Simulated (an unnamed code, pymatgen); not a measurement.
# What cell gives these lines?

A single-phase powder gives the lines below with neutrons of λ = 2.41 Å (absorption by In left out). Its formula is Zn3InN.

Calculated pattern (pymatgen): kinematic powder neutron diffraction, constant wavelength, bound coherent scattering lengths of natural elements, Lorentz factor 1/(sin² θ cos θ), nuclear scattering alone, isotropic B of 0.93 Å² (In), 0.85 Å² (Zn) and 1.27 Å² (N). Listed are lines of intensity 2 or more between 0° and 150°.

```tsv
2θ (°)	I
33.170	38.6
47.615	19.2
59.259	21.4
69.622	80.3
79.324	33.7
88.721	14.0
107.673	100.0
117.809	30.6
129.011	11.9
142.413	41.6
```

**Task.** Index the lines, give the cell and say what the absences tell of the space group.

Take 1/d² = (2 sin θ/λ)² for each line. The values are whole multiples N of one number, 0.056110 Å⁻², so the metric is cubic with N = h² + k² + l².

| 2θ (°) | 1/d² (Å⁻²) | N | hkl | a = d√N (Å) |
| --- | --- | --- | --- | --- |
| 33.170 | 0.05611 | 1 | 100 | 4.2216 |
| 47.615 | 0.11222 | 2 | 110 | 4.2216 |
| 59.259 | 0.16833 | 3 | 111 | 4.2216 |
| 69.622 | 0.22444 | 4 | 200 | 4.2216 |
| 79.324 | 0.28055 | 5 | 210 | 4.2216 |
| 88.721 | 0.33666 | 6 | 211 | 4.2216 |
| 107.673 | 0.44888 | 8 | 220 | 4.2216 |
| 117.809 | 0.50499 | 9 | 221, 300 | 4.2216 |
| 129.011 | 0.56110 | 10 | 310 | 4.2216 |
| 142.413 | 0.61722 | 11 | 311 | 4.2216 |

Cell: a = 4.2216 Å; volume 75.2 Å³.

In the true structure no condition holds for general hkl: the lattice is primitive. The space group sets no further condition on zones or rows. Absences alone leave P23, Pm-3, P432, P-43m and Pm-3m; intensities must choose among them.

In the model, 1 formula unit of Zn3InN fills the cell, 15.0 Å³ a site, density 7.17 g/cm³.

The pattern was computed from this structure, Zn₃InN, Pm-3m (no. 221):

| site | atom | x | y | z |
| --- | --- | --- | --- | --- |
| 1a | In | 0 | 0 | 0 |
| 3c | Zn | 0 | 1/2 | 1/2 |
| 1b | N | 1/2 | 1/2 | 1/2 |

A made-up structure: cell and coordinates come from a PBEsol relaxation of a made-up starting structure.

Measured cost of the runs behind these results (Zn3InN), all on 4 threads of AMD EPYC 9R14 (Zen 4), shared host:

| program | run | level | atoms | k-mesh | cutoff | wall time |
| --- | --- | --- | --- | --- | --- | --- |
| pymatgen | neutron powder pattern | – | – | – | – | 1.4 s |
| unnamed code | cell relaxation | PBEsol | 5 | 6×6×6 | 420 eV | 3.4 s |

[Logs are printed without paths, hosts, clocks, repeated set-up lines and the standing remarks that a program may print on its own settings, such as how far it seeks lower states.]

[A formula made up here can match a known compound.]
